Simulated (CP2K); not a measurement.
# NEXAFS of ethynylallene from linear-response TDDFT

Wanted: line positions and strengths at the C K edge of ethynylallene.

Method: linear-response TDDFT with core-valence separation, all-electron GAPW, in CP2K 2026.2.

Most raw output is cut from this account.

## (1) The structure

Bond lengths: C1–C2 1.201 Å, C2–C3 1.417 Å, C3–C4 1.298 Å, C4–C5 1.299 Å, C1–H6 1.065 Å, C3–H7 1.083 Å, C5–H8 1.084 Å, C5–H9 1.084 Å. Angles: C1–C2–C3 179.7°, C2–C1–H6 179.8°, C2–C3–C4 118.9°, C2–C3–H7 119.9°, C4–C3–H7 121.1°, C3–C4–C5 179.9°, C4–C5–H8 120.6°, C4–C5–H9 120.6°, H8–C5–H9 118.7°.

## (2) Relaxing the start structure

The start structure is a rough guess, built from the bonding pattern.

run.inp reads:

```
&GLOBAL
  PROJECT mol
  RUN_TYPE GEO_OPT
  PRINT_LEVEL LOW
  PREFERRED_DIAG_LIBRARY SCALAPACK
&END GLOBAL
&MOTION
  &GEO_OPT
    OPTIMIZER BFGS
    MAX_ITER 60
    MAX_FORCE 6.0E-4
    MAX_DR 6.0E-3
    RMS_DR 3.0E-3
  &END GEO_OPT
&END MOTION
&FORCE_EVAL
  &DFT
    BASIS_SET_FILE_NAME BASIS_MOLOPT_UZH
    POTENTIAL_FILE_NAME POTENTIAL_UZH
    CHARGE 0
    &MGRID
      CUTOFF 320
      REL_CUTOFF 40
    &END MGRID
    &SCF
      EPS_SCF 1.0E-6
      MAX_SCF 60
    &END SCF
    &XC
      &XC_FUNCTIONAL PBE
      &END XC_FUNCTIONAL
    &END XC
  &END DFT
  &SUBSYS
    &CELL
      ABC 13 13 13
      PERIODIC XYZ
    &END CELL
    &TOPOLOGY
      &CENTER_COORDINATES
      &END CENTER_COORDINATES
    &END TOPOLOGY
    &COORD
      C     2.410200    0.684700    0.350500
      C     1.463000    0.058800   -0.040200
      C     0.350300   -0.685100   -0.505300
      C    -0.844800   -0.304900   -0.168800
      C    -2.041100    0.073100    0.166100
      H     3.247500    1.242800    0.699200
      H     0.505300   -1.555700   -1.131200
      H    -2.588800    0.779900   -0.446500
      H    -2.501600   -0.293500    1.076200
    &END COORD
    &KIND C
      BASIS_SET TZV2P-MOLOPT-PBE-GTH-q4
      POTENTIAL GTH-PBE-q4
    &END KIND
    &KIND H
      BASIS_SET TZV2P-MOLOPT-PBE-GTH-q1
      POTENTIAL GTH-PBE-q1
    &END KIND
  &END SUBSYS
&END FORCE_EVAL
```

Launch:

```console
> OMP_NUM_THREADS=2 cp2k.psmp -i run.inp -o run.out
```

It took 4.1 min on 2 threads of Arm Neoverse V1, shared host; peak memory 1.2 GiB; 6.9 min of CPU time.

The optimisation converged. Bond lengths (Å): C1–C2 1.215, C2–C3 1.421, C3–C4 1.322, C4–C5 1.305, C–H 1.070 to 1.096.

## (3) C K edge, PBEh(45%), aug-cc-pVDZ

One atom of each bonding pattern is excited: C1 (bonded to C and H), C2 (bonded to 2 C), C3 (bonded to 2 C and H), C4 (bonded to 2 C) and C5 (bonded to C and 2 H).

run.inp reads:

```
&GLOBAL
  PROJECT mol
  RUN_TYPE ENERGY
  PRINT_LEVEL LOW
  PREFERRED_DIAG_LIBRARY SCALAPACK
&END GLOBAL
&FORCE_EVAL
  &DFT
    BASIS_SET_FILE_NAME EMSL_BASIS_SETS
    POTENTIAL_FILE_NAME POTENTIAL
    AUTO_BASIS RI_XAS MEDIUM
    CHARGE 0
    &MGRID
      CUTOFF 300
      REL_CUTOFF 50
      NGRIDS 5
    &END MGRID
    &QS
      METHOD GAPW
    &END QS
    &POISSON
      PERIODIC NONE
      PSOLVER WAVELET
    &END POISSON
    &SCF
      SCF_GUESS ATOMIC
      EPS_SCF 1.0E-07
      MAX_SCF 60
    &END SCF
    &XC
      &XC_FUNCTIONAL
        &HYB_GGA_XC_PBEH
          _BETA 0.45
        &END HYB_GGA_XC_PBEH
      &END XC_FUNCTIONAL
      &HF
        FRACTION 0.45
        &MEMORY
          MAX_MEMORY 4800
        &END MEMORY
      &END HF
    &END XC
    &XAS_TDP
      &DONOR_STATES
        DEFINE_EXCITED BY_INDEX
        ATOM_LIST 1 2 3 4 5
        STATE_TYPES 1s 1s 1s 1s 1s
        N_SEARCH 5
        LOCALIZE
      &END DONOR_STATES
      TAMM_DANCOFF T
      N_EXCITED 30
      GRID C 150 200
      &KERNEL
        RI_REGION 3
        &XC_FUNCTIONAL
          &HYB_GGA_XC_PBEH
            _BETA 0.45
          &END HYB_GGA_XC_PBEH
        &END XC_FUNCTIONAL
        &EXACT_EXCHANGE
          FRACTION 0.45
        &END EXACT_EXCHANGE
      &END KERNEL
    &END XAS_TDP
    &LOCALIZE
    &END LOCALIZE
  &END DFT
  &SUBSYS
    &CELL
      ABC 15 15 15
      PERIODIC NONE
    &END CELL
    &TOPOLOGY
      &CENTER_COORDINATES
      &END CENTER_COORDINATES
    &END TOPOLOGY
    &COORD
      C     2.518185    0.665995    0.337277
      C     1.510432    0.084102   -0.013033
      C     0.355100   -0.619495   -0.449164
      C    -0.882972   -0.272066   -0.141472
      C    -2.113127    0.054729    0.146858
      H     3.396868    1.190597    0.649585
      H     0.508768   -1.503421   -1.078131
      H    -2.681286    0.740430   -0.486454
      H    -2.611968   -0.340872    1.034534
    &END COORD
    &KIND C
      BASIS_SET aug-cc-pVDZ
      POTENTIAL ALL
    &END KIND
    &KIND H
      BASIS_SET aug-cc-pVDZ
      POTENTIAL ALL
    &END KIND
  &END SUBSYS
&END FORCE_EVAL
```

Run time: 1.7 min. Hardware: 2 threads; peak memory 2 GiB; 2.9 min of CPU time.

151 basis functions. The leading line of an atom is its first one with 35 % of the strongest within 2.5 eV of its lowest line over the strength cut. The first lines with a strength over 0.0015, states within 0.01 eV together:

| atom | energy (eV) | states | strength, one atom |
| --- | --- | --- | --- |
| C1 (bonded to C and H) | 281.55 | 1 | 0.0420 |
|  | 282.08 | 1 | 0.0473 |
|  | 284.37 | 1 | 0.0054 |
|  | 284.87 | 1 | 0.0027 |
|  | 285.18 | 1 | 0.0036 |
|  | 285.56 | 1 | 0.0028 |
|  | 285.78 | 1 | 0.0026 |
| C2 (bonded to 2 C) | 281.99 | 1 | 0.0324 |
|  | 282.29 | 1 | 0.0506 |
|  | 284.62 | 1 | 0.0060 |
|  | 285.08 | 1 | 0.0241 |
|  | 287.75 | 1 | 0.0030 |
|  | 287.97 | 1 | 0.0023 |
|  | 288.36 | 1 | 0.0063 |
| C3 (bonded to 2 C and H) | 281.99 | 1 | 0.0387 |
|  | 283.98 | 1 | 0.0033 |
|  | 285.23 | 1 | 0.0029 |
|  | 286.17 | 1 | 0.0054 |
|  | 286.39 | 1 | 0.0024 |
|  | 286.47 | 1 | 0.0022 |
|  | 286.60 | 1 | 0.0146 |
| C4 (bonded to 2 C) | 281.39 | 1 | 0.0570 |
|  | 281.83 | 1 | 0.0572 |
|  | 286.77 | 1 | 0.0021 |
|  | 289.00 | 1 | 0.0031 |
|  | 289.05 | 1 | 0.0016 |
|  | 289.18 | 1 | 0.0025 |
|  | 289.65 | 1 | 0.0044 |
| C5 (bonded to C and 2 H) | 281.59 | 1 | 0.0478 |
|  | 283.07 | 1 | 0.0017 |
|  | 284.48 | 1 | 0.0035 |
|  | 285.41 | 1 | 0.0159 |
|  | 285.62 | 1 | 0.0031 |
|  | 285.96 | 1 | 0.0048 |
|  | 287.15 | 1 | 0.0019 |

On this uncorrected scale the thresholds (GW2X ionisation energy less its shift, from the run below) lie at C1 286.1, C2 286.4, C3 287.0, C4 287.2 and C5 286.5 eV; lines above them are discretised continuum.

Broadened with Gaussians of full width 0.5 eV, alike atoms added (oscillator strength per eV; rows of zeros left out):

| E (eV) | sum | C1 | C2 | C3 |
| --- | --- | --- | --- | --- |
| 280.75 | 0.001 | 0.000 | 0.000 | 0.000 |
| 281.00 | 0.025 | 0.003 | 0.000 | 0.000 |
| 281.25 | 0.142 | 0.029 | 0.000 | 0.000 |
| 281.50 | 0.295 | 0.078 | 0.004 | 0.005 |
| 281.75 | 0.346 | 0.078 | 0.036 | 0.039 |
| 282.00 | 0.355 | 0.091 | 0.097 | 0.072 |
| 282.25 | 0.237 | 0.065 | 0.122 | 0.034 |
| 282.50 | 0.080 | 0.013 | 0.063 | 0.004 |
| 282.75 | 0.011 | 0.001 | 0.010 | 0.000 |
| 283.00 | 0.003 | 0.000 | 0.000 | 0.000 |
| 283.25 | 0.002 | 0.000 | 0.000 | 0.000 |
| 283.50 | 0.001 | 0.000 | 0.000 | 0.000 |
| 283.75 | 0.004 | 0.000 | 0.000 | 0.003 |
| 284.00 | 0.009 | 0.002 | 0.000 | 0.006 |
| 284.25 | 0.018 | 0.009 | 0.002 | 0.003 |
| 284.50 | 0.027 | 0.009 | 0.011 | 0.000 |
| 284.75 | 0.036 | 0.007 | 0.025 | 0.000 |
| 285.00 | 0.064 | 0.009 | 0.047 | 0.003 |
| 285.25 | 0.073 | 0.010 | 0.034 | 0.006 |
| 285.50 | 0.055 | 0.010 | 0.008 | 0.003 |
| 285.75 | 0.036 | 0.011 | 0.003 | 0.003 |
| 286.00 | 0.038 | 0.014 | 0.003 | 0.009 |
| 286.25 | 0.062 | 0.027 | 0.005 | 0.022 |
| 286.50 | 0.073 | 0.023 | 0.004 | 0.035 |
| 286.75 | 0.048 | 0.010 | 0.003 | 0.025 |
| 287.00 | 0.029 | 0.005 | 0.003 | 0.009 |
| 287.25 | 0.041 | 0.003 | 0.002 | 0.011 |
| 287.50 | 0.068 | 0.006 | 0.004 | 0.013 |
| 287.75 | 0.064 | 0.007 | 0.010 | 0.010 |
| 288.00 | 0.048 | 0.004 | 0.011 | 0.011 |
| 288.25 | 0.046 | 0.004 | 0.015 | 0.015 |
| 288.50 | 0.045 | 0.003 | 0.016 | 0.018 |
| 288.75 | 0.040 | 0.001 | 0.008 | 0.020 |
| 289.00 | 0.040 | 0.001 | 0.005 | 0.016 |
| 289.25 | 0.031 | 0.003 | 0.004 | 0.006 |
| 289.50 | 0.027 | 0.003 | 0.002 | 0.009 |
| 289.75 | 0.042 | 0.002 | 0.004 | 0.020 |
| 290.00 | 0.042 | 0.003 | 0.008 | 0.018 |
| 290.25 | 0.041 | 0.006 | 0.010 | 0.018 |
| 290.50 | 0.057 | 0.009 | 0.006 | 0.029 |
| 290.75 | 0.067 | 0.012 | 0.003 | 0.030 |
| 291.00 | 0.046 | 0.008 | 0.006 | 0.015 |
| 291.25 | 0.037 | 0.006 | 0.005 | 0.015 |

## (4) GW2X correction, C K edge

Changed: GW2X switched on. The orbitals of the earlier run with this functional and basis are copied in, so most of the SCF is skipped.

run.inp, as its differences from that of step 3:

```diff
@@ -25,3 +25,3 @@
     &SCF
-      SCF_GUESS ATOMIC
+      SCF_GUESS RESTART
       EPS_SCF 1.0E-07
@@ -64,2 +64,4 @@
       &END KERNEL
+      &GW2X
+      &END GW2X
     &END XAS_TDP
```

The job ended after 41 s (2 threads; peak memory 2 GiB; 71 s of CPU time).

The closing ENERGY line (-191.543 Ha) differs from the SCF total energy (-192.591 Ha); it is printed after the GW2X step and isn't used here.

Against PBEh(45%) in aug-cc-pVDZ, the leading lines move by +5.96 eV (C1, to 287.51), +5.81 eV (C2, to 287.80), +5.86 eV (C3, to 287.85), +5.53 eV (C4, to 286.92) and +6.15 eV (C5, to 287.74).

| atom | GW2X shift (eV) | core ionisation energy (eV) | leading line (eV) | term value (eV) |
| --- | --- | --- | --- | --- |
| C1 | 5.95 | 292.02 | 287.51 | 4.51 |
| C2 | 5.81 | 292.21 | 287.80 | 4.41 |
| C3 | 5.86 | 292.89 | 287.85 | 5.04 |
| C4 | 5.53 | 292.70 | 286.92 | 5.78 |
| C5 | 6.15 | 292.68 | 287.74 | 4.94 |

## (5) Another functional, C K edge

Changed: functional from PBEh(45%) to PBE.

run.inp, as its differences from that of step 3:

```diff
@@ -31,12 +31,5 @@
       &XC_FUNCTIONAL
-        &HYB_GGA_XC_PBEH
-          _BETA 0.45
-        &END HYB_GGA_XC_PBEH
+        &PBE
+        &END PBE
       &END XC_FUNCTIONAL
-      &HF
-        FRACTION 0.45
-        &MEMORY
-          MAX_MEMORY 4800
-        &END MEMORY
-      &END HF
     &END XC
@@ -56,9 +49,5 @@
         &XC_FUNCTIONAL
-          &HYB_GGA_XC_PBEH
-            _BETA 0.45
-          &END HYB_GGA_XC_PBEH
+          &PBE
+          &END PBE
         &END XC_FUNCTIONAL
-        &EXACT_EXCHANGE
-          FRACTION 0.45
-        &END EXACT_EXCHANGE
       &END KERNEL
```

Elapsed: 93 s, on 2 threads; peak memory 1.7 GiB; 2.5 min of CPU time.

Against PBEh(45%) in aug-cc-pVDZ, the leading lines move by -13.83 eV (C1, to 267.72), -13.31 eV (C3, to 268.68), -12.64 eV (C4, to 268.75) and -12.82 eV (C5, to 268.77); the strength of C1's goes from 0.0420 to 0.0137, so the two may not be the same state. For C2 the rule picks another line of the list in the two runs, so no shift is given.

## (6) Another basis, C K edge

Changed: basis from aug-cc-pVDZ to pc-2.

run.inp, as its differences from that of step 3:

```diff
@@ -89,3 +89,3 @@
     &KIND C
-      BASIS_SET aug-cc-pVDZ
+      BASIS_SET pc-2
       POTENTIAL ALL
@@ -93,3 +93,3 @@
     &KIND H
-      BASIS_SET aug-cc-pVDZ
+      BASIS_SET pc-2
       POTENTIAL ALL
```

Run time: 2 min. Hardware: 2 threads; peak memory 2.5 GiB; 3.3 min of CPU time.

Against PBEh(45%) in aug-cc-pVDZ, the leading lines move by -0.35 eV (C1, to 281.20), -0.38 eV (C2, to 281.61), -0.35 eV (C3, to 281.64), -0.37 eV (C4, to 281.02) and -0.35 eV (C5, to 281.24); the strength of C1's goes from 0.0420 to 0.0445.

| atom | energy (eV) | states | strength, one atom |
| --- | --- | --- | --- |
| C1 (bonded to C and H) | 281.20 | 1 | 0.0445 |
|  | 281.72 | 1 | 0.0497 |
|  | 284.35 | 1 | 0.0105 |
|  | 285.42 | 1 | 0.0052 |
| C2 (bonded to 2 C) | 281.61 | 1 | 0.0340 |
|  | 281.92 | 1 | 0.0535 |
|  | 284.30 | 1 | 0.0072 |
|  | 284.86 | 1 | 0.0302 |
| C3 (bonded to 2 C and H) | 281.64 | 1 | 0.0404 |
|  | 283.63 | 1 | 0.0032 |
|  | 285.08 | 1 | 0.0040 |
|  | 285.65 | 1 | 0.0026 |
| C4 (bonded to 2 C) | 281.02 | 1 | 0.0604 |
|  | 281.47 | 1 | 0.0604 |
|  | 286.21 | 1 | 0.0021 |
|  | 286.95 | 1 | 0.0029 |
| C5 (bonded to C and 2 H) | 281.24 | 1 | 0.0502 |
|  | 282.70 | 1 | 0.0017 |
|  | 284.47 | 1 | 0.0055 |
|  | 285.58 | 1 | 0.0306 |

## (7) Full TDDFT, C K edge

Changed: the Tamm–Dancoff approximation dropped. The orbitals of the earlier run with this functional and basis are copied in, so most of the SCF is skipped.

run.inp, as its differences from that of step 3:

```diff
@@ -25,3 +25,3 @@
     &SCF
-      SCF_GUESS ATOMIC
+      SCF_GUESS RESTART
       EPS_SCF 1.0E-07
@@ -50,3 +50,3 @@
       &END DONOR_STATES
-      TAMM_DANCOFF T
+      TAMM_DANCOFF F
       N_EXCITED 30
```

Elapsed: 37 s, on 2 threads; peak memory 2 GiB; 65 s of CPU time.

Against PBEh(45%) in aug-cc-pVDZ, the leading lines stay where they were.

## (8) Another input, C K edge

In this try the input is made faulty on purpose, to show what that does.

run.inp, as its differences from that of step 3:

```diff
@@ -25,3 +25,3 @@
     &SCF
-      SCF_GUESS ATOMIC
+      SCF_GUESS RESTART
       EPS_SCF 1.0E-07
@@ -52,3 +52,3 @@
       N_EXCITED 30
-      GRID C 150 200
+      GRID C 10 15
       &KERNEL
```

Wall time 20 s (2 threads); peak memory 1.9 GiB; 33 s of CPU time.

The input has a fault: the atomic grid of the kernel is far too coarse. Against PBEh(45%) in aug-cc-pVDZ, the leading lines move by +0.02 eV (C1, to 281.57), +0.01 eV (C2, to 282.00), +0.01 eV (C3, to 282.00), +0.01 eV (C4, to 281.40) and +0.02 eV (C5, to 281.61).

| atom | energy (eV) | states | strength, one atom |
| --- | --- | --- | --- |
| C1 (bonded to C and H) | 281.57 | 1 | 0.0418 |
|  | 282.10 | 1 | 0.0470 |
|  | 284.37 | 1 | 0.0053 |
|  | 284.87 | 1 | 0.0027 |
| C2 (bonded to 2 C) | 282.00 | 1 | 0.0322 |
|  | 282.31 | 1 | 0.0504 |
|  | 284.62 | 1 | 0.0060 |
|  | 285.09 | 1 | 0.0241 |
| C3 (bonded to 2 C and H) | 282.00 | 1 | 0.0384 |
|  | 283.98 | 1 | 0.0032 |
|  | 285.23 | 1 | 0.0029 |
|  | 286.17 | 1 | 0.0053 |
| C4 (bonded to 2 C) | 281.40 | 1 | 0.0568 |
|  | 281.84 | 1 | 0.0570 |
|  | 286.77 | 1 | 0.0021 |
|  | 289.00 | 1 | 0.0031 |
| C5 (bonded to C and 2 H) | 281.61 | 1 | 0.0476 |
|  | 283.07 | 1 | 0.0016 |
|  | 284.48 | 1 | 0.0035 |
|  | 285.42 | 1 | 0.0157 |

## (9) The C K edge level by level

| level | exact exchange (%) | C1 (eV) | C2 (eV) | C3 (eV) | C4 (eV) | C5 (eV) |
| --- | --- | --- | --- | --- | --- | --- |
| PBE | 0 | 267.72 | 269.88* | 268.68 | 268.75 | 268.77 |
| PBEh(45%) | 45 | 281.55 | 281.99 | 281.99 | 281.39 | 281.59 |
| PBEh(45%) + GW2X | 45 | 287.51 | 287.80 | 287.85 | 286.92 | 287.74 |

Leading lines; a star marks one with a weaker line over the strength cut below it.

## (10) What came out

- C 1s ionisation energy, PBEh(45%) + GW2X: C1 292.02, C2 292.21, C3 292.89, C4 292.70 and C5 292.68 eV
- C K edge, leading lines, PBEh(45%) + GW2X: C1 287.51 eV, C2 287.80 eV, C3 287.85 eV, C4 286.92 eV and C5 287.74 eV

In words: At the C K edge the leading line of C1 moves from 267.7 eV (PBE) to 281.6 eV (PBEh(45%)); with GW2X it lies at 287.5 eV (PBEh(45%)). At PBEh(45%) + GW2X the leading lines run from C4 (bonded to 2 C) to C3 (bonded to 2 C and H) over 0.93 eV. Lines are vertical, at one geometry, with no vibrational structure. GW2X ionisation energies and lines can be off by 1 to 2 eV either way, and a good line position may hide errors that cancel. These values hold no scalar relativity, about 0.1 eV for C 1s. Rydberg lines, and the discretised continuum above threshold, depend on the basis and the box.

[Logs are printed without paths, hosts, clocks, repeated set-up lines and the standing remarks that a program may print on its own settings, such as how far it seeks lower states.]

[Hosts, paths, dates, database ids (printed as entryN), source tags and the programs' standing remarks are cut or masked in the printed files.]
